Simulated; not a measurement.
**MgI2 (model cell, started as fluorite): following an unstable mode**

Wanted: the energy along a soft mode of MgI2 (model cell, started as fluorite) and the structure at the end.

Calculated with an electronic-structure code; DFT PBEsol, scalar-relativistic, plane waves, PAW.

The structure was built from a prototype and need not be the compound's stable phase.

## 1. The structure

Symmetry: Fm-3m, No. 225, cubic system. Conventional cell: a = 7.415 Å, b = 7.415 Å, c = 7.415 Å, α = 90.00°, β = 90.00°, γ = 90.00°. Mg has 8 I at 3.21 Å nearest. Nearest to I lie 4 Mg at 3.21 Å. Farther neighbours and most contacts between anions are not listed.

Coordinates:

```cif
data_structure
_symmetry_space_group_name_H-M 'Fm-3m'
_symmetry_Int_Tables_number 225
_cell_length_a 7.4149
_cell_length_b 7.4149
_cell_length_c 7.4149
_cell_angle_alpha 90.000
_cell_angle_beta 90.000
_cell_angle_gamma 90.000
_cell_volume 407.68
loop_
_atom_site_label
_atom_site_type_symbol
_atom_site_symmetry_multiplicity
_atom_site_Wyckoff_symbol
_atom_site_fract_x
_atom_site_fract_y
_atom_site_fract_z
_atom_site_occupancy
Mg1 Mg 4 a 0.00000 0.00000 0.00000 1
I1 I 8 c 0.25000 0.75000 0.75000 1
```

## 2. The dispersion

The cell comes from relaxations at this level that are not shown. Stability and thermal properties need the whole zone. Linear response on a 2×2×2 q mesh gives force constants as far as a supercell of that size would, and the tensors from the zone-centre run are typed in so that the long-range dipole term is interpolated apart.

input.yaml reads:

```yaml
crystal:
  lattice:
    - [0.0, 3.7074529804, 3.7074529804]
    - [3.7074529804, 0.0, 3.7074529804]
    - [3.7074529804, 3.7074529804, 0.0]
  atoms:
    - { symbol: Mg, position: [0.0, 0.0, 0.0] }
    - { symbol: I, position: [0.25, 0.25, 0.25] }
    - { symbol: I, position: [0.75, 0.75, 0.75] }
kpoints:
  mp_grid: { grid: [12, 12, 12] }
hamiltonian:
  xc: pbesol
scf:
  occupations: { method: fixed }
output:
  eigenvalues: true
phonons:
  method: dfpt
  qmesh: [2, 2, 2]
  temperatures: { t_max: 1000, t_step: 50 }
  qpath:
    path:
      - [[0.0, 0.0, 0.0], [0.5, 0.0, 0.5], [0.625, 0.25, 0.625]]
      - [[0.375, 0.375, 0.75], [0.0, 0.0, 0.0], [0.5, 0.5, 0.5], [0.5, 0.25, 0.75], [0.5, 0.0, 0.5]]
    npoints: 10
  non_analytic_term:
    high_frequency_dielectric_tensor: [[5.4922, 0.0, 0.0], [0.0, 5.4922, 0.0], [0.0, 0.0, 5.4922]]
    born_effective_charges:
      - { species: Mg, tensor: [[2.9083, 0.0, 0.0], [0.0, 2.9083, 0.0], [0.0, 0.0, 2.9083]] }
      - { species: I, tensor: [[-1.4541, 0.0, 0.0], [0.0, -1.4541, 0.0], [0.0, 0.0, -1.4541]] }
      - { species: I, tensor: [[-1.4541, 0.0, 0.0], [0.0, -1.4541, 0.0], [0.0, 0.0, -1.4541]] }
    source: "zone-centre run at this cell"
```

Run with:

```
> dft run input.yaml --threads 4 --pin off --max-ram 7168MiB --backend cpu --events-out ev --progress --plain --runs-dir out
```

Numbers of over 12 decimals in the logs are rounded to 6 here.

What it wrote:

```text
Warning: phonons: the dynamical matrix that this run interpolates holds no multipole term above the dipole-dipole one, and a site of this crystal is no centre of inversion, so its interpolated transverse optical and acoustic branches and sound speeds can stay off near Gamma, and the density of states and the thermodynamics with them. What a run solves at a wave vector of phonons.qpoints, Gamma apart, where the deck admits one, is free of this, and under fd what a larger phonons.supercell samples
Engine: dft, x86_64-unknown-linux-gnu
Pseudopotentials: kind: paw
Pseudopotential: Mg, paw, valence charge 10, recommended cutoff 420 eV (normal), Mg.paw
Pseudopotential: I, paw, valence charge 17, recommended cutoff 420 eV (normal), I.paw
Functional definition: PBEsol
  exchange = pbesol_x
  correlation = pbesol_c
Crystal: 3 atoms, lattice volume = 101.919 Å³
Basis set: ecut = 420 eV, 1989 PW (Γ), exchange–correlation on 72×72×72 points (8 copies of the dense FFT grid, shifted against one another)
Bands: 27, of which v1, the nominal top of the filled ones, is band 22 counted from 1 (21 counted from 0)
Symmetry: 48 space group operations
k-points: 72 of 1728
Non-local potential: Mg, projectors of the file, l = 0: 3, l = 1: 2, l = 2: 1
Non-local potential: I, projectors of the file, l = 0: 2, l = 1: 2, l = 2: 2, l = 3: 2
PAW form: soft (Blöchl's): semilocal exchange-correlation on the pseudo side does not see the compensation charge
PAW frozen core: Mg, regenerated for the run's functional, and the local potential with it (the file was generated under x = pbe(κ = 0.804, μ = 0.219515), c = pbe(β = 0.066725))
PAW frozen core: I, regenerated for the run's functional, and the local potential with it (the file was generated under x = pbe(κ = 0.804, μ = 0.219515), c = pbe(β = 0.066725))
PAW one-centre angular grid: Mg, 110 points (default); XC on 64 Gauss nodes
PAW one-centre angular grid: I, 590 points (default); XC on 64 Gauss nodes
Initial density: superposition of atomic densities (neutral atoms: chi_scale 0, normalization atom), corrected by the library's trained network
Initial wavefunctions: pseudopotential atomic-orbital guess
Functional: x = pbesol(κ = 0.804, μ = 0.123457), c = pbesol(β = 0.046)
SCF iter   1: F=—  HF=-16778.578345 eV  |F-HF|=—  |Δ(HF+E_count)|=         —  Δρ=2.15e-3  dr2=2.94e-3  ethr=1.77e-3  ⟨swp⟩=5.2  Hψ=7415  notcnv=0  defer=193
preconditioner: auto → none  [insulator: Δε(μ)=0.654 eV  Ē_g=9.459 eV  n_scr=14 (ndim 8)  ℏωp=14.7 eV  f_vac=0.099  ε∞_Penn≈3.4]
SCF iter   2: F=—  HF=-16778.576796 eV  |F-HF|=—  |Δ(HF+E_count)|=   1.55e-3  Δρ=9.27e-4  dr2=5.58e-4  ethr=6.68e-6  ⟨swp⟩=2.8  Hψ=3397  notcnv=0  defer=211
SCF iter   3: F=—  HF=-16778.577032 eV  |F-HF|=—  |Δ(HF+E_count)|=   2.36e-4  Δρ=3.08e-4  dr2=1.39e-4  ethr=1.27e-6  ⟨swp⟩=2.0  Hψ=3535  notcnv=0  defer=210
SCF iter   4: F=—  HF=-16778.576995 eV  |F-HF|=—  |Δ(HF+E_count)|=   3.68e-5  Δρ=1.14e-4  dr2=7.80e-6  ethr=3.17e-7  ⟨swp⟩=2.8  Hψ=3122  notcnv=0  defer=210
SCF iter   5: F=—  HF=-16778.577004 eV  |F-HF|=—  |Δ(HF+E_count)|=   8.65e-6  Δρ=2.40e-5  dr2=1.14e-6  ethr=1.77e-8  ⟨swp⟩=2.0  Hψ=3404  notcnv=0  defer=203
SCF iter   6: F=—  HF=-16778.577005 eV  |F-HF|=—  |Δ(HF+E_count)|=   9.06e-7  Δρ=5.57e-6  dr2=6.79e-8  ethr=2.59e-9  ⟨swp⟩=3.0  Hψ=3171  notcnv=0  defer=195
SCF iter   7: F=—  HF=-16778.577005 eV  |F-HF|=—  |Δ(HF+E_count)|=   1.21e-8  Δρ=4.94e-7  dr2=3.67e-10  ethr=1.54e-10  ⟨swp⟩=2.0  Hψ=3384  notcnv=0  defer=195
SCF iter   8: F=—  HF=-16778.577005 eV  |F-HF|=—  |Δ(HF+E_count)|=  3.86e-10  Δρ=6.69e-8  dr2=1.05e-11  ethr=1.00e-12  ⟨swp⟩=2.8  Hψ=3461  notcnv=0  defer=195
SCF iter   9: F=-16778.577005 eV  HF=-16778.577005 eV  |F-HF|=7.28e-12  |Δ(HF+E_count)|=  7.28e-12  Δρ=7.45e-9  dr2=8.94e-14  ethr=1.00e-12  ⟨swp⟩=13.4  Hψ=11837  notcnv=0
SCF 1 converged in 9 iterations: F = -16778.577005 eV  dr2 = 8.94e-14
  greatest PAW one-centre occupation: 1.000 electrons in one spin orbital (limit 2), on the Mg atom at site 0 (counted from 0), in its partial waves of l = 0
NSCF: frozen V_eff on 72 k-points
NSCF: frozen V_eff on 163 k-points
DFPT response loops at q = (0, 0, 0) (fractional): preconditioner auto → Resta (q_TF=auto, 2.372 Å⁻¹)  ε∞=9.7 (no band partly filled); β = 1.00, the filter's whole step (`scf.mixing.beta` (0.50) is not read by the response loops at its default; to damp them type it under 1.00, their step now; it binds the ground state too); Broyden in place of MSR1
NSCF: frozen V_eff on 952 k-points
DFPT response loops at q = (0, 0, -0.5) (fractional): mixed as the last ones told, above
NSCF: frozen V_eff on 560 k-points
DFPT response loops at q = (0, -0.5, -0.5) (fractional): mixed as the last ones told, above
SCF converged after 9 iterations
Free energy (F): -16778.577005 eV
Harris-Foulkes:  -16778.577005 eV  (|F-HF|=7.28e-12)
Internal energy: -16778.577005 eV  (E = F + TS)
E sigma→0 (E₀):  -16778.577005 eV
Fermi energy:    6.206897 eV
--- Per-component energies (eV) ---
  E_band       = -1114.146121
  E_kinetic    = 454.909389
  E_local      = -5579.373993  (includes V_loc(G=0)·N_el)
  E_nonlocal   = -81.793054
  E_hartree    = 2624.444790
  E_xc         = -282.851443
  E_vxc        = -293.828846  (∫ρ·V_xc dr)
  E_paw        = -9755.334576  (= ΣΔE_a)
  E_vpaw       = -862.949196  (= ΣTr[D̂ρ^β])
  E_aug_tail   = 0.000018  (compensation charges beyond the density's cutoff)
  E_ewald      = -4159.461281
  E_core_change = 0.883146  (= ΣΔE_core)
  E_smearing   = -0.000000  (= −TS)
  E_closure    = -0.000000  (closes the sum)
  Σ components = -16778.577005   (vs F -16778.577005, Δ=0.00e0)
--- Band table (eV; the first three rows and the last of 72) ---
  k-point 0: bands = [... 18 lower, 3.0326, 5.0087, 5.0087, 5.0087, 6.8471, 9.1345, 9.1345, 9.1345, ... 1 higher]
  k-point 1: bands = [... 18 lower, 3.0446, 4.7664, 4.9359, 4.9359, 7.1526, 9.1827, 9.2123, 9.2123, ... 1 higher]
  k-point 2: bands = [... 18 lower, 3.0828, 4.3219, 4.7402, 4.7402, 7.7342, 9.4201, 9.4463, 9.4463, ... 1 higher]
  k-point 71: bands = [... 18 lower, 3.5908, 3.5908, 5.8471, 5.9929, 8.1056, 10.1377, 11.6131, 11.6131, ... 1 higher]
--- Phonons (Γ-DFPT): 2 representative perturbations + reference (Σ response iterations 6) ---
  ASR residual: 2.114e-5 → 0.000e0 eV/Å²; symmetrization residual: 1.336e-6 eV/Å²
  ASR residual per site (eV/Å²): 2.11e-5 2.07e-5 2.07e-5
  Γ frequencies (cm⁻¹): 0.00 0.00 0.00 41.90 41.90 41.90 84.32 84.32 84.32
--- Phonons (arbitrary-q DFPT): 3 irreducible q on the 2×2×2 mesh ---
  q = [0.0000, 0.0000, 0.0000] (star 1, of the zone-centre solve; hermiticity 1.58e-6, symmetrization 1.71e-11): -0.00 0.00 0.00 41.90 41.90 41.90 84.32 84.32 84.32
  q = [0.0000, 0.0000, -0.5000] (star 4, 2 solved perturbations on 476 of 1728 k-point pairs; hermiticity 2.45e-5, symmetrization 4.82e-6): -45.90 -45.90 43.91 70.85 70.85 72.06 72.06 75.88 129.93
  q = [0.0000, -0.5000, -0.5000] (star 3, 4 solved perturbations in 886 linear systems a pass and spin channel, the states on 280 of 1728 k-point pairs; hermiticity 1.13e-6, symmetrization 1.02e-8): -96.03 -61.89 -61.89 -57.47 -57.47 103.81 103.81 116.40 199.94
  sum rule: each row above includes the acoustic sum rule's correction from the zone centre's row sums; it moved no ω² by more than (0.49 cm⁻¹)²
  mesh force constants: q→R imaginary residual 1.36e-16; ASR residual 2.114e-5 → 0.000e0 eV/Å²; symmetrization residual 2.665e-15 eV/Å²
  interpolated dispersion: 63 rows × 9 modes
  density of states and harmonic sums: on the 16×16×16 q-mesh, interpolated from the force constants of a 2×2×2 supercell (with the dipole–dipole term of supplied tensors)
  largest difference from the sums on the solved wave vectors: F 7.43e-2 eV, S 8.93e-5 and C_V 1.50e-5 eV/K
  zero-point energy: 0.032211 eV/cell   skipped modes (ω ≤ 0): 439, of them read as no rigid motion or as one in doubt: 436 (3.075e0 modes/cell left out, lowest -96.03 cm⁻¹)   left out of the sums: 3.42e-1 of the cell's modes: C_V's classical limit lies that fraction below 3 k_B per atom; for a crystal, a wire or a layer, F and S can be off by more, and a phonons.interpolated_qmesh denser along its periods is the remedy for the sampling
```

The job ended after 99 s (4 threads of Intel Xeon Platinum 8488C (Sapphire Rapids), shared host; peak memory 2.9 GiB).

Numbers from this step:

| Property | Result |
| --- | --- |
| gap on the k-mesh | 0.6402 eV |
| volume per atom | 33.97 Å³ |
| sum-rule residual before enforcement | 2.11e-5 eV/Å² |
| lowest frequency on the path | -96.03 cm⁻¹ |
| point group | m-3m |
| highest frequency on the path or at a solved wavevector | 199.9 cm⁻¹ |
| highest optical mode at the zone centre (no LO-TO term) | 84.32 cm⁻¹ |
| lowest optical zone-centre mode | 41.9 cm⁻¹ |
| lowest mode on the q mesh (acoustic modes at Γ apart) | -96.03 cm⁻¹ |

Frequencies (cm⁻¹) solved at each irreducible wavevector; negative means imaginary. Frequencies by wavevector, by row:

| q in reciprocal lattice units | star | mode 1 | mode 2 | mode 3 | mode 4 | mode 5 | mode 6 | mode 7 | mode 8 | mode 9 |
| --- | --- | --- | --- | --- | --- | --- | --- | --- | --- | --- |
| 0 0 0 | 1 | 0 | 0 | 0 | 41.9 | 41.9 | 41.9 | 84.3 | 84.3 | 84.3 |
| 0 0 -0.5 | 4 | -45.9 | -45.9 | 43.9 | 70.8 | 70.8 | 72.1 | 72.1 | 75.9 | 129.9 |
| 0 -0.5 -0.5 | 3 | -96 | -61.9 | -61.9 | -57.5 | -57.5 | 103.8 | 103.8 | 116.4 | 199.9 |

Interpolated from a 2×2×2 q mesh, with the LO-TO term (at Γ the limit along the path; where Γ stands inside the path, tables give the limit on arrival). The phonon branches at the labelled points (cm⁻¹):

| point | branch 1 | branch 2 | branch 3 | branch 4 | branch 5 | branch 6 | branch 7 | branch 8 | branch 9 |
| --- | --- | --- | --- | --- | --- | --- | --- | --- | --- |
| Γ | 0 | 0 | 0 | 42 | 42 | 84 | 84 | 84 | 188 |
| halfway | -61 | -61 | -34 | -34 | -20 | 85 | 98 | 98 | 188 |
| X | -96 | -62 | -62 | -58 | -58 | 104 | 104 | 116 | 200 |
| halfway | -93 | -58 | -57 | -54 | -44 | 102 | 103 | 116 | 189 |
| U | -84 | -43 | -42 | -42 | 37 | 98 | 101 | 116 | 158 |
| jump to K | -84 | -43 | -42 | -42 | 37 | 98 | 101 | 116 | 158 |
| halfway | -46 | -36 | 38 | 54 | 64 | 67 | 68 | 101 | 154 |
| Γ | 0 | 0 | 0 | 42 | 42 | 84 | 84 | 84 | 188 |
| halfway | -14 | -14 | 28 | 43 | 43 | 82 | 83 | 83 | 161 |
| L | -46 | -46 | 44 | 71 | 71 | 72 | 72 | 76 | 130 |
| halfway | -55 | -49 | -44 | 62 | 65 | 86 | 96 | 105 | 126 |
| W | -77 | -76 | -69 | 63 | 63 | 113 | 114 | 123 | 123 |
| halfway | -90 | -66 | -64 | -37 | 36 | 95 | 107 | 116 | 179 |
| X | -96 | -62 | -62 | -58 | -58 | 104 | 104 | 116 | 200 |

The phonon branches as a text plot (rows in cm⁻¹):

```
    194 |**    *********              **                       **
    181 |  ****         *           **  ***                   *
    169 |                *       ***       *                 *
    157 |                 *     *           **              *
    144 |                      *              *
    132 |                  * **                *******     *
    120 |           *********                         ***********
    107 |        ****************                     ***********
     95 |   *****       ****     ***               *****    ***
     83 |***   *            ***   **************  *** *
     70 |  ****             ******              *********  **
     58 |   *              *   ***            **  ********** *
     46 |*   **              **  ********   ** ******
     33 | **              * ***** ****   ******    *
     21 | **             *  ***     *    ***                *
      9 |                            *  **          *
     -4 |**                          ***
    -16 |  **  *            *  *  ***       *       *        **
    -28 |    **         *  *     *           *     * *
    -41 |   *  **      * **     * **          ******* *
    -53 |    ** **********   *** *                   ***      ***
    -65 |      ********     *                          **********
    -78 |        *         *                             ***
    -90 |         *********                                 *****
         Γ           X  U|K            Γ         L        W     X
```

Symmetry leaves 3 wavevectors to solve. The lowest mode among them, the acoustic zeros apart, lies at q = (0, -0.5, -0.5) and is imaginary, 96.0i cm⁻¹, so the energy falls along it.

## 3. The mode frozen in, largest atomic shift 0 Å

The mode followed lies at q = (0, -0.5, -0.5) with frequency 61.9i cm⁻¹ and is 2-fold degenerate, one of the unstable modes though not the softest. At small amplitude the distorted cell has space group no. 58 by a symmetry search on the positions. The undistorted cell that holds it gives the zero of energy on the same k mesh.

System of this step: MgI2 (model cell, started as fluorite). Symmetry: Fm-3m, No. 225, cubic system. Conventional cell: a = 7.415 Å, b = 7.415 Å, c = 7.415 Å, α = 90.00°, β = 90.00°, γ = 90.00°. Nearest to Mg lie 8 I at 3.21 Å. Nearest to I lie 4 Mg at 3.21 Å. Farther neighbours and most contacts between anions are not listed.

input.yaml reads:

```yaml
crystal:
  lattice:
    - [0.0, -3.7074529804, -3.7074529804]
    - [0.0, 3.7074529804, -3.7074529804]
    - [7.4149059608, 0.0, 0.0]
  atoms:
    - { symbol: Mg, position: [0.5, 0.5, 0.5] }
    - { symbol: Mg, position: [0.0, 0.0, 0.0] }
    - { symbol: I, position: [0.0, 0.5, 0.75] }
    - { symbol: I, position: [0.5, 0.0, 0.25] }
    - { symbol: I, position: [0.0, 0.5, 0.25] }
    - { symbol: I, position: [0.5, 0.0, 0.75] }
kpoints:
  mp_grid: { grid: [6, 6, 4] }
hamiltonian:
  xc: pbesol
scf:
  occupations: { method: gaussian, width: 0.02 }
output:
  forces: true
  stress: true
  eigenvalues: true
```

What it wrote:

```text
[...]
Crystal: 6 atoms, lattice volume = 203.839 Å³
Basis set: ecut = 420 eV, 4001 PW (Γ), exchange–correlation on 72×72×100 points (8 copies of the dense FFT grid, shifted against one another)
Bands: 53, of which v1, the nominal top of the filled ones, is band 44 counted from 1 (43 counted from 0)
Symmetry: 32 space group operations
[...]
k-points: 30 of 144
[...]
k-point 0: bands = [... 40 lower, 5.0093, 5.6652, 5.6652, 6.2076, 6.8469, 7.1392, 9.1345, 9.1346, ... 4 higher]
  k-point 1: bands = [... 40 lower, 5.1039, 5.5625, 5.5625, 5.5667, 7.2491, 7.3927, 8.9778, 9.5585, ... 4 higher]
  k-point 2: bands = [... 40 lower, 5.3284, 5.3284, 5.3284, 5.3284, 7.4949, 7.4949, 9.2274, 9.2274, ... 4 higher]
  k-point 29: bands = [... 40 lower, 5.8477, 5.8477, 5.9935, 5.9935, 8.1056, 8.1056, 10.1379, 10.1379, ... 4 higher]
[key lines of the parts left out:]
SCF converged after 6 iterations
Free energy (F): -33557.151964 eV
Fermi energy:    6.527580 eV
P = ⅓ Tr σ = 0.0052 GPa (0.052 kbar)
```

Wall time 2.9 s (4 threads); peak memory 0.71 GiB.

This step gave:

- pressure: 0.005239 GPa
- gap on the k-mesh: 0.6393 eV
- energy from the undistorted cell: 0 meV/atom

At this level the gap is 0.64 eV on the k-mesh of the self-consistent run, which can miss the band edges.

## 4. The mode frozen in, largest atomic shift 0.6 Å

The atoms are moved along the unstable eigenvector, the largest shift by 0.6 Å, with the cell fixed.

input.yaml, the sections that differ from step 3:

```yaml
crystal:
  lattice:
    - [0.0, -3.7074529804, -3.7074529804]
    - [0.0, 3.7074529804, -3.7074529804]
    - [7.4149059608, 0.0, 0.0]
  atoms:
    - { symbol: Mg, position: [0.5, 0.5, 0.5] }
    - { symbol: Mg, position: [0.0, 0.0, 0.0] }
    - { symbol: I, position: [0.0, 0.385564545, 0.75] }
    - { symbol: I, position: [0.5, 0.114435455, 0.25] }
    - { symbol: I, position: [0.0, 0.614435455, 0.25] }
    - { symbol: I, position: [0.5, -0.114435455, 0.75] }
# kpoints, hamiltonian, scf, output: as in step 3
```

What it wrote:

```text
[...]
Crystal: 6 atoms, lattice volume = 203.839 Å³
Basis set: ecut = 420 eV, 4001 PW (Γ), exchange–correlation on 72×72×100 points (8 copies of the dense FFT grid, shifted against one another)
Bands: 53, of which v1, the nominal top of the filled ones, is band 44 counted from 1 (43 counted from 0)
Symmetry: 8 space group operations
[...]
k-points: 48 of 144
[...]
k-point 0: bands = [... 40 lower, 5.1576, 5.2284, 5.3689, 5.5161, 7.1628, 7.8141, 8.6328, 8.8777, ... 4 higher]
  k-point 1: bands = [... 40 lower, 5.1927, 5.2582, 5.3549, 5.4607, 7.7358, 7.9159, 8.6692, 9.2627, ... 4 higher]
  k-point 2: bands = [... 40 lower, 5.3123, 5.3123, 5.3138, 5.3138, 7.9499, 7.9499, 9.2159, 9.2159, ... 4 higher]
  k-point 47: bands = [... 40 lower, 5.8141, 5.8141, 5.8318, 5.8318, 7.8611, 7.8611, 9.8074, 9.8074, ... 4 higher]
[key lines of the parts left out:]
SCF converged after 7 iterations
Free energy (F): -33557.620736 eV
Fermi energy:    6.498142 eV
P = ⅓ Tr σ = 0.9976 GPa (9.976 kbar)
```

It took 4.6 s on 4 threads; peak memory 0.79 GiB.

Numbers from this step:

| Item | Value |
| --- | --- |
| pressure | 0.9976 GPa |
| gap on the k-mesh | 1.330 eV |
| energy from the undistorted cell | -78.13 meV/atom |

The energy, extrapolated to zero smearing, is -78.13 meV/atom against the undistorted cell.

The run ends at a pressure of 1.00 GPa, with forces up to 0.35 eV/Å.

## 5. Energy along the mode, all amplitudes (two of the runs are shown above)

An imaginary frequency means negative curvature, so the energy should fall and then rise again as anharmonic terms take over.

This step gave:

```
depth at the lowest point sampled  : 78.13 meV/atom
largest atomic shift at that point : 0.6 Å
```

Table of energy from the parent by largest atomic shift:

| largest atomic shift (Å) | energy from the parent (meV/atom) |
| --- | --- |
| 0.000 | 0 |
| 0.040 | -0.962 |
| 0.080 | -3.78 |
| 0.140 | -11.1 |
| 0.220 | -24.9 |
| 0.320 | -45.1 |
| 0.450 | -68.0 |
| 0.600 | -78.1 |

Displacement at unit largest shift by atom:

| atom | x (Å) | y (Å) | z (Å) | size |
| --- | --- | --- | --- | --- |
| Mg1 | 0.000 | 0.000 | 0.000 | 0.000 |
| Mg2 | 0.000 | 0.000 | 0.000 | 0.000 |
| I3 | 0.000 | -0.707 | 0.707 | 1.000 |
| I4 | 0.000 | 0.707 | -0.707 | 1.000 |
| I5 | 0.000 | 0.707 | -0.707 | 1.000 |
| I6 | 0.000 | -0.707 | 0.707 | 1.000 |

The lowest of the steps tried is the last one, at 0.6 Å, 78.1 meV/atom below the parent; the bottom of the well need not coincide with a step.

[end of part 1 of 2]

[Logs are printed without paths, hosts, clocks, repeated set-up lines and the standing remarks that a program may print on its own settings, such as how far it seeks lower states.]

[Hosts, paths, dates, database ids (printed as entryN), source tags and the programs' standing remarks are cut or masked in the printed files.]
